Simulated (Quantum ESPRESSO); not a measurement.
# CsPbCl3 (cubic perovskite type): gap and tunnelling decay against the lattice constant, part 2 of 4

Aim: the equilibrium lattice constant of CsPbCl3 (cubic perovskite type), and how gap and tunnelling decay along [001] change around it.

Quantum ESPRESSO 7.5; plane-wave DFT, PBE, GBRV ultrasoft pseudopotentials.

So far: Set-up; Ground state, a = 5.456 Å.

## Step 3: Complex bands with pwcond.x, a = 5.456 Å

Level of this step: complex band structure by pwcond; plane-wave DFT, PBE, GBRV ultrasoft pseudopotentials (Quantum ESPRESSO).

ikind = 0 solves one period of the crystal for all kz, real and complex, at each energy and k across. ewind and epsproj trim the two-dimensional plane-wave basis; nz1 sets the subslabs.

Input file a0.cbs.in:

```
&inputcond
  outdir = './out'
  prefixl = 'a0.scf'
  band_file = 'a0.cbs'
  ikind = 0
  ewind = 4.0
  epsproj = 1e-05
  nz1 = 7
  energy0 = 7.02
  denergy = -0.27
/
3
  0.00000000 0.00000000 1.00000000
  0.50000000 0.00000000 1.00000000
  0.50000000 0.50000000 1.00000000
31
```

The run is started by

```
OMP_NUM_THREADS=1 mpirun -n 4 pwcond.x -in a0.cbs.in > a0.cbs.out
```

What it wrote:

```text
[banner, memory and clock lines left out]
Program PWCOND v.7.5 starts

          URL

     ./out/a0.scf.save/

     IMPORTANT: XC functional enforced from input :
     Exchange-correlation= PBE
                           (   1   4   3   4   0   0   0)
     Any further DFT definition will be discarded
     Please, verify this is what you really want

     Check: negative core charge=   -0.000005

     negative rho (up, down):  5.956E-02 0.000E+00
     Reading collected, re-writing distributed wavefunctions

===== INPUT FILE containing the left lead =====

     GEOMETRY:

     lattice parameter (alat)  =      10.3103  a.u.
     the volume                =    1096.0230 (a.u.)^3
     the cross section         =     106.3032 (a.u.)^2
     l of the unit cell        =       1.0000 (alat)
     number of atoms/cell      =            5
     number of atomic types    =            3

     crystal axes: (cart. coord. in units of alat)
               a(1) = (  1.0000  0.0000  0.0000 )
               a(2) = (  0.0000  1.0000  0.0000 )
               a(3) = (  0.0000  0.0000  1.0000 )

   Cartesian axes

     site n.     atom                  positions (alat units)
          1        Cs     tau(  1)=(  0.0000  0.0000  1.0000  )
          2        Cl     tau(  2)=(  0.5000  0.5000  1.0000  )
          3        Pb     tau(  3)=(  0.5000  0.5000  0.5000  )
          4        Cl     tau(  4)=(  0.5000  0.0000  0.5000  )
          5        Cl     tau(  5)=(  0.0000  0.5000  0.5000  )

     nr1s                      =           45
     nr2s                      =           45
     nr3s                      =           45
     nr1sx                     =           45
     nr2sx                     =           45
     nr3sx                     =           45
     nr1                       =           48
     nr2                       =           48
     nr3                       =           48
     nr1x                      =           48
     nr2x                      =           48
     nr3x                      =           48

 _______________________________
  Radii of nonlocal spheres:

     type       ibeta     ang. mom.          radius (alat units)
       Cs         1         0                    0.2247
       Cs         2         0                    0.2247
       Cs         3         1                    0.2247
       Cs         4         1                    0.2247
       Cs         5         2                    0.2247
       Cs         6         2                    0.2247
       Cl         1         0                    0.1266
       Cl         2         0                    0.1266
       Cl         3         1                    0.1266
       Cl         4         1                    0.1266
       Cl         5         2                    0.1266
       Cl         6         2                    0.1266
       Pb         1         0                    0.2254
       Pb         2         0                    0.2254
       Pb         3         1                    0.2254
       Pb         4         1                    0.2254
       Pb         5         2                    0.2254
       Pb         6         2                    0.2254
----- General information -----

----- Complex band structure calculation -----

     nrx                       =           45
     nry                       =           45
     nz1                       =            7

     energy0               =         7.0E+00
     denergy               =        -2.7E-01
     nenergy               =         31
     ecut2d                =         4.0E+01
     ewind                 =         4.0E+00
     epsproj               =         1.0E-05

     number of k_|| points=    3
                       cryst. coord.
        k(    1) = (   0.0000000   0.0000000), wk =   0.3333333
        k(    2) = (   0.5000000   0.0000000), wk =   0.3333333
        k(    3) = (   0.5000000   0.5000000), wk =   0.3333333
----- Information about left lead -----

     nocros                   =           36
     noins                    =           54
     norb                     =          126
     norbf                    =          126
     nrz                      =           45

      iorb      type   ibeta   ang. mom.   m       position (alat)
        1        1       1        0        1   taunew(   1)=(  0.0000  0.0000  0.0000)
        2        1       2        0        1   taunew(   2)=(  0.0000  0.0000  0.0000)
        3        1       3        1        1   taunew(   3)=(  0.0000  0.0000  0.0000)
        4        1       3        1        2   taunew(   4)=(  0.0000  0.0000  0.0000)
        5        1       3        1        3   taunew(   5)=(  0.0000  0.0000  0.0000)
        6        1       4        1        1   taunew(   6)=(  0.0000  0.0000  0.0000)
        7        1       4        1        2   taunew(   7)=(  0.0000  0.0000  0.0000)
        8        1       4        1        3   taunew(   8)=(  0.0000  0.0000  0.0000)
        9        1       5        2        1   taunew(   9)=(  0.0000  0.0000  0.0000)
       10        1       5        2        2   taunew(  10)=(  0.0000  0.0000  0.0000)
       11        1       5        2        3   taunew(  11)=(  0.0000  0.0000  0.0000)
       12        1       5        2        4   taunew(  12)=(  0.0000  0.0000  0.0000)
       13        1       5        2        5   taunew(  13)=(  0.0000  0.0000  0.0000)
       14        1       6        2        1   taunew(  14)=(  0.0000  0.0000  0.0000)
       15        1       6        2        2   taunew(  15)=(  0.0000  0.0000  0.0000)
       16        1       6        2        3   taunew(  16)=(  0.0000  0.0000  0.0000)
       17        1       6        2        4   taunew(  17)=(  0.0000  0.0000  0.0000)
       18        1       6        2        5   taunew(  18)=(  0.0000  0.0000  0.0000)
       19        2       1        0        1   taunew(  19)=(  0.5000  0.5000  0.0000)
       20        2       2        0        1   taunew(  20)=(  0.5000  0.5000  0.0000)
       21        2       3        1        1   taunew(  21)=(  0.5000  0.5000  0.0000)
       22        2       3        1        2   taunew(  22)=(  0.5000  0.5000  0.0000)
       23        2       3        1        3   taunew(  23)=(  0.5000  0.5000  0.0000)
       24        2       4        1        1   taunew(  24)=(  0.5000  0.5000  0.0000)
       25        2       4        1        2   taunew(  25)=(  0.5000  0.5000  0.0000)
       26        2       4        1        3   taunew(  26)=(  0.5000  0.5000  0.0000)
       27        2       5        2        1   taunew(  27)=(  0.5000  0.5000  0.0000)
       28        2       5        2        2   taunew(  28)=(  0.5000  0.5000  0.0000)
[...]
54        3       6        2        5   taunew(  54)=(  0.5000  0.5000  0.5000)
       55        2       1        0        1   taunew(  55)=(  0.5000  0.0000  0.5000)
       56        2       2        0        1   taunew(  56)=(  0.5000  0.0000  0.5000)
       57        2       3        1        1   taunew(  57)=(  0.5000  0.0000  0.5000)
       58        2       3        1        2   taunew(  58)=(  0.5000  0.0000  0.5000)
       59        2       3        1        3   taunew(  59)=(  0.5000  0.0000  0.5000)
       60        2       4        1        1   taunew(  60)=(  0.5000  0.0000  0.5000)
       61        2       4        1        2   taunew(  61)=(  0.5000  0.0000  0.5000)
       62        2       4        1        3   taunew(  62)=(  0.5000  0.0000  0.5000)
       63        2       5        2        1   taunew(  63)=(  0.5000  0.0000  0.5000)
       64        2       5        2        2   taunew(  64)=(  0.5000  0.0000  0.5000)
       65        2       5        2        3   taunew(  65)=(  0.5000  0.0000  0.5000)
       66        2       5        2        4   taunew(  66)=(  0.5000  0.0000  0.5000)
       67        2       5        2        5   taunew(  67)=(  0.5000  0.0000  0.5000)
       68        2       6        2        1   taunew(  68)=(  0.5000  0.0000  0.5000)
       69        2       6        2        2   taunew(  69)=(  0.5000  0.0000  0.5000)
       70        2       6        2        3   taunew(  70)=(  0.5000  0.0000  0.5000)
       71        2       6        2        4   taunew(  71)=(  0.5000  0.0000  0.5000)
       72        2       6        2        5   taunew(  72)=(  0.5000  0.0000  0.5000)
       73        2       1        0        1   taunew(  73)=(  0.0000  0.5000  0.5000)
       74        2       2        0        1   taunew(  74)=(  0.0000  0.5000  0.5000)
       75        2       3        1        1   taunew(  75)=(  0.0000  0.5000  0.5000)
       76        2       3        1        2   taunew(  76)=(  0.0000  0.5000  0.5000)
       77        2       3        1        3   taunew(  77)=(  0.0000  0.5000  0.5000)
       78        2       4        1        1   taunew(  78)=(  0.0000  0.5000  0.5000)
       79        2       4        1        2   taunew(  79)=(  0.0000  0.5000  0.5000)
       80        2       4        1        3   taunew(  80)=(  0.0000  0.5000  0.5000)
       81        2       5        2        1   taunew(  81)=(  0.0000  0.5000  0.5000)
       82        2       5        2        2   taunew(  82)=(  0.0000  0.5000  0.5000)
       83        2       5        2        3   taunew(  83)=(  0.0000  0.5000  0.5000)
       84        2       5        2        4   taunew(  84)=(  0.0000  0.5000  0.5000)
       85        2       5        2        5   taunew(  85)=(  0.0000  0.5000  0.5000)
       86        2       6        2        1   taunew(  86)=(  0.0000  0.5000  0.5000)
       87        2       6        2        2   taunew(  87)=(  0.0000  0.5000  0.5000)
       88        2       6        2        3   taunew(  88)=(  0.0000  0.5000  0.5000)
       89        2       6        2        4   taunew(  89)=(  0.0000  0.5000  0.5000)
       90        2       6        2        5   taunew(  90)=(  0.0000  0.5000  0.5000)
       91        1       1        0        1   taunew(  91)=(  0.0000  0.0000  1.0000)
       92        1       2        0        1   taunew(  92)=(  0.0000  0.0000  1.0000)
       93        1       3        1        1   taunew(  93)=(  0.0000  0.0000  1.0000)
       94        1       3        1        2   taunew(  94)=(  0.0000  0.0000  1.0000)
       95        1       3        1        3   taunew(  95)=(  0.0000  0.0000  1.0000)
       96        1       4        1        1   taunew(  96)=(  0.0000  0.0000  1.0000)
       97        1       4        1        2   taunew(  97)=(  0.0000  0.0000  1.0000)
       98        1       4        1        3   taunew(  98)=(  0.0000  0.0000  1.0000)
       99        1       5        2        1   taunew(  99)=(  0.0000  0.0000  1.0000)
      100        1       5        2        2   taunew( 100)=(  0.0000  0.0000  1.0000)
      101        1       5        2        3   taunew( 101)=(  0.0000  0.0000  1.0000)
      102        1       5        2        4   taunew( 102)=(  0.0000  0.0000  1.0000)
      103        1       5        2        5   taunew( 103)=(  0.0000  0.0000  1.0000)
      104        1       6        2        1   taunew( 104)=(  0.0000  0.0000  1.0000)
      105        1       6        2        2   taunew( 105)=(  0.0000  0.0000  1.0000)
      106        1       6        2        3   taunew( 106)=(  0.0000  0.0000  1.0000)
      107        1       6        2        4   taunew( 107)=(  0.0000  0.0000  1.0000)
      108        1       6        2        5   taunew( 108)=(  0.0000  0.0000  1.0000)
      109        2       1        0        1   taunew( 109)=(  0.5000  0.5000  1.0000)
      110        2       2        0        1   taunew( 110)=(  0.5000  0.5000  1.0000)
      111        2       3        1        1   taunew( 111)=(  0.5000  0.5000  1.0000)
      112        2       3        1        2   taunew( 112)=(  0.5000  0.5000  1.0000)
      113        2       3        1        3   taunew( 113)=(  0.5000  0.5000  1.0000)
      114        2       4        1        1   taunew( 114)=(  0.5000  0.5000  1.0000)
      115        2       4        1        2   taunew( 115)=(  0.5000  0.5000  1.0000)
      116        2       4        1        3   taunew( 116)=(  0.5000  0.5000  1.0000)
      117        2       5        2        1   taunew( 117)=(  0.5000  0.5000  1.0000)
      118        2       5        2        2   taunew( 118)=(  0.5000  0.5000  1.0000)
      119        2       5        2        3   taunew( 119)=(  0.5000  0.5000  1.0000)
      120        2       5        2        4   taunew( 120)=(  0.5000  0.5000  1.0000)
      121        2       5        2        5   taunew( 121)=(  0.5000  0.5000  1.0000)
      122        2       6        2        1   taunew( 122)=(  0.5000  0.5000  1.0000)
      123        2       6        2        2   taunew( 123)=(  0.5000  0.5000  1.0000)
      124        2       6        2        3   taunew( 124)=(  0.5000  0.5000  1.0000)
      125        2       6        2        4   taunew( 125)=(  0.5000  0.5000  1.0000)
      126        2       6        2        5   taunew( 126)=(  0.5000  0.5000  1.0000)
 ngper, shell number =          341          47
 ngper, n2d =          341         226
---  E-Ef =    7.0200000  k =    0.0000000   0.0000000
---  ie =          1  ik =          1
 Nchannels of the left tip =            2
 Right moving states:
   k1(2pi/a)   k2(2pi/a)   E-Ef (eV)
  -0.2573550  -0.0000000   7.0200000
  -0.4539367  -0.0000000   7.0200000
 Left moving states:
   k1(2pi/a)   k2(2pi/a)   E-Ef (eV)
   0.2573550  -0.0000000   7.0200000
   0.4539367  -0.0000000   7.0200000

---  E-Ef =    6.7500000  k =    0.0000000   0.0000000
---  ie =          2  ik =          1
 Nchannels of the left tip =            1
 Right moving states:
   k1(2pi/a)   k2(2pi/a)   E-Ef (eV)
  -0.3189187  -0.0000000   6.7500000
 Left moving states:
   k1(2pi/a)   k2(2pi/a)   E-Ef (eV)
   0.3189187  -0.0000000   6.7500000
[... further energies and points left out ...]
---  E-Ef =   -0.8100000  k =    0.5000000   0.5000000
---  ie =         30  ik =          3
 Nchannels of the left tip =            1
 Right moving states:
   k1(2pi/a)   k2(2pi/a)   E-Ef (eV)
   0.2163278   0.0000000  -0.8100000
 Left moving states:
   k1(2pi/a)   k2(2pi/a)   E-Ef (eV)
  -0.2163278   0.0000000  -0.8100000

---  E-Ef =   -1.0800000  k =    0.5000000   0.5000000
---  ie =         31  ik =          3
 Nchannels of the left tip =            0
 Right moving states:
   k1(2pi/a)   k2(2pi/a)   E-Ef (eV)
 Left moving states:
   k1(2pi/a)   k2(2pi/a)   E-Ef (eV)

Note: The following floating-point exceptions are signalling: IEEE_UNDERFLOW_FLAG IEEE_DENORMAL
Note: The following floating-point exceptions are signalling: IEEE_UNDERFLOW_FLAG IEEE_DENORMAL
Note: The following floating-point exceptions are signalling: IEEE_UNDERFLOW_FLAG IEEE_DENORMAL
Note: The following floating-point exceptions are signalling: IEEE_UNDERFLOW_FLAG IEEE_DENORMAL
```

Elapsed: 11 min, on 4 MPI ranks of Intel Xeon Platinum 8375C at 2.90GHz (Ice Lake), shared host; peak memory 0.47 GiB.

Read from the output:

```
peak of the smallest κ at (1/2, 0)   : 0.165 Å⁻¹
peak of the smallest κ at (1/2, 1/2) : 0.102 Å⁻¹
```

K across = (0, 0) in the cell's reciprocal vectors; values within 0.0025 1/Å of each other count once, columns are sorted by size at each energy, a dash where no further value was kept. The Im kz of the slowest decaying states by energy, zero at the highest filled level of the SCF mesh:

| energy (eV) | decay 1 (Å⁻¹) | decay 2 (Å⁻¹) | decay 3 (Å⁻¹) |
| --- | --- | --- | --- |
| -1.08 | 0.171 | 0.498 | 0.611 |
| -0.81 | 0.185 | 0.496 | 0.61 |
| -0.54 | 0.195 | 0.492 | 0.605 |
| -0.27 | 0.202 | 0.484 | 0.599 |
| 0.00 | 0.206 | 0.474 | 0.59 |
| 0.27 | 0.207 | 0.461 | 0.579 |
| 0.54 | 0.206 | 0.446 | 0.565 |
| 0.81 | 0.202 | 0.428 | 0.55 |
| 1.08 | 0.196 | 0.407 | 0.532 |
| 1.35 | 0.188 | 0.382 | 0.512 |
| 1.62 | 0.176 | 0.353 | 0.489 |
| 1.89 | 0.161 | 0.319 | 0.463 |
| 2.16 | 0.14 | 0.278 | 0.433 |
| 2.43 | 0.112 | 0.226 | 0.399 |
| 2.70 | 0.067 | 0.149 | 0.358 |
| 2.97 | 0.308 | 0.329 | 0.476 |
| 3.24 | 0.244 | 0.257 | 0.444 |
| 3.51 | 0.143 | 0.148 | 0.406 |
| 3.78 | 0.04 | 0.36 | 0.524 |
| 4.05 | 0.303 | 0.431 | 0.718 |
| 4.32 | 0.007 | 0.084 | 0.223 |
| 4.59 | 0.006 | 0.017 | 0.171 |
| 4.86 | 0.129 | 0.215 | 0.479 |
| 5.13 | 0.189 | 0.243 | 0.343 |
| 5.40 | 0.067 | 0.137 | 0.224 |
| 5.67 | 0.094 | 0.159 | 0.244 |
| 5.94 | 0.102 | 0.141 | 0.197 |
| 6.21 | 0.037 | 0.076 | 0.1 |
| 6.48 | 0.081 | 0.086 | 0.187 |
| 6.75 | 0.01 | 0.056 | 0.127 |
| 7.02 | 0.064 | 0.158 | 0.242 |

K across = (1/2, 0) in the cell's reciprocal vectors; values within 0.0025 1/Å of each other count once, columns are sorted by size at each energy, a dash where no further value was kept. Table of Im kz of the slowest decaying states by energy, zero at the highest filled level of the SCF mesh:

| energy (eV) | decay 1 (Å⁻¹) | decay 2 (Å⁻¹) | decay 3 (Å⁻¹) |
| --- | --- | --- | --- |
| -1.08 | 0.525 | 0.709 | 0.772 |
| -0.81 | 0.085 | 0.53 | 0.7 |
| -0.54 | 0.126 | 0.53 | 0.69 |
| -0.27 | 0.147 | 0.525 | 0.678 |
| 0.00 | 0.159 | 0.515 | 0.664 |
| 0.27 | 0.165 | 0.501 | 0.65 |
| 0.54 | 0.165 | 0.482 | 0.634 |
| 0.81 | 0.162 | 0.458 | 0.617 |
| 1.08 | 0.154 | 0.427 | 0.599 |
| 1.35 | 0.142 | 0.387 | 0.578 |
| 1.62 | 0.124 | 0.336 | 0.556 |
| 1.89 | 0.096 | 0.262 | 0.532 |
| 2.16 | 0.045 | 0.125 | 0.505 |
| 2.43 | 0.476 | 0.614 | 0.648 |
| 2.70 | 0.443 | 0.593 | 0.607 |
| 2.97 | 0.16 | 0.407 | 0.564 |
| 3.24 | 0.26 | 0.365 | 0.515 |
| 3.51 | 0.316 | 0.321 | 0.458 |
| 3.78 | 0.254 | 0.38 | 0.48 |
| 4.05 | 0.167 | 0.359 | 0.441 |
| 4.32 | 0.311 | 0.34 | 0.362 |
| 4.59 | 0.143 | 0.198 | 0.306 |
| 4.86 | 0.136 | 0.253 | 0.371 |
| 5.13 | 0.097 | 0.259 | 0.405 |
| 5.40 | 0.06 | 0.139 | 0.205 |
| 5.67 | 0.181 | 0.202 | 0.213 |
| 5.94 | 0.1 | 0.123 | 0.184 |
| 6.21 | 0.079 | 0.116 | 0.208 |
| 6.48 | 0.061 | 0.23 | 0.26 |
| 6.75 | 0.014 | 0.021 | 0.186 |
| 7.02 | 0.061 | 0.105 | 0.224 |

K across = (1/2, 1/2) in the cell's reciprocal vectors; values within 0.0025 1/Å of each other count once, columns are sorted by size at each energy, a dash where no further value was kept. Table of Im kz of the slowest decaying states by energy, zero at the highest filled level of the SCF mesh:

| energy (eV) | decay 1 (Å⁻¹) | decay 2 (Å⁻¹) | decay 3 (Å⁻¹) |
| --- | --- | --- | --- |
| -1.08 | 0.224 | 0.445 | 0.625 |
| -0.81 | 0.446 | 0.631 | 0.716 |
| -0.54 | 0.442 | 0.634 | 0.752 |
| -0.27 | 0.433 | 0.636 | 0.77 |
| 0.00 | 0.007 | 0.418 | 0.635 |
| 0.27 | 0.084 | 0.396 | 0.632 |
| 0.54 | 0.101 | 0.367 | 0.628 |
| 0.81 | 0.102 | 0.328 | 0.621 |
| 1.08 | 0.091 | 0.273 | 0.612 |
| 1.35 | 0.064 | 0.185 | 0.601 |
| 1.62 | 0.587 | 0.712 | 0.779 |
| 1.89 | 0.571 | 0.689 | 0.757 |
| 2.16 | 0.553 | 0.665 | 0.734 |
| 2.43 | 0.186 | 0.531 | 0.637 |
| 2.70 | 0.269 | 0.507 | 0.607 |
| 3.24 | 0.362 | 0.445 | 0.539 |
| 3.51 | 0.395 | 0.407 | 0.501 |
| 3.78 | 0.361 | 0.428 | 0.459 |
| 4.05 | 0.304 | 0.412 | 0.476 |
| 4.32 | 0.228 | 0.359 | 0.428 |
| 4.59 | 0.089 | 0.295 | 0.352 |
| 4.86 | 0.025 | 0.205 | 0.24 |
| 5.13 | 0.229 | 0.461 | 0.562 |
| 5.40 | 0.099 | 0.447 | 0.506 |
| 5.67 | 0.184 | 0.433 | 0.439 |
| 5.94 | 0.058 | 0.099 | 0.225 |
| 6.21 | 0.091 | 0.143 | 0.213 |
| 6.48 | 0.05 | 0.097 | 0.158 |
| 6.75 | 0.15 | 0.156 | 0.279 |
| 7.02 | 0.137 | 0.171 | 0.202 |

(Continued in part 3 of 4.)

[Logs are printed without paths, hosts, clocks, repeated set-up lines and the standing remarks that a program may print on its own settings, such as how far it seeks lower states.]

[Hosts, paths, dates, database ids (printed as entryN), source tags and the programs' standing remarks are cut or masked in the printed files.]

[Maps of the electrostatic potential energy from the unnamed code leave out the sawtooth potential of an applied field or a dipole correction, so their vacuum need not be flat; planar profiles and work functions include it.]
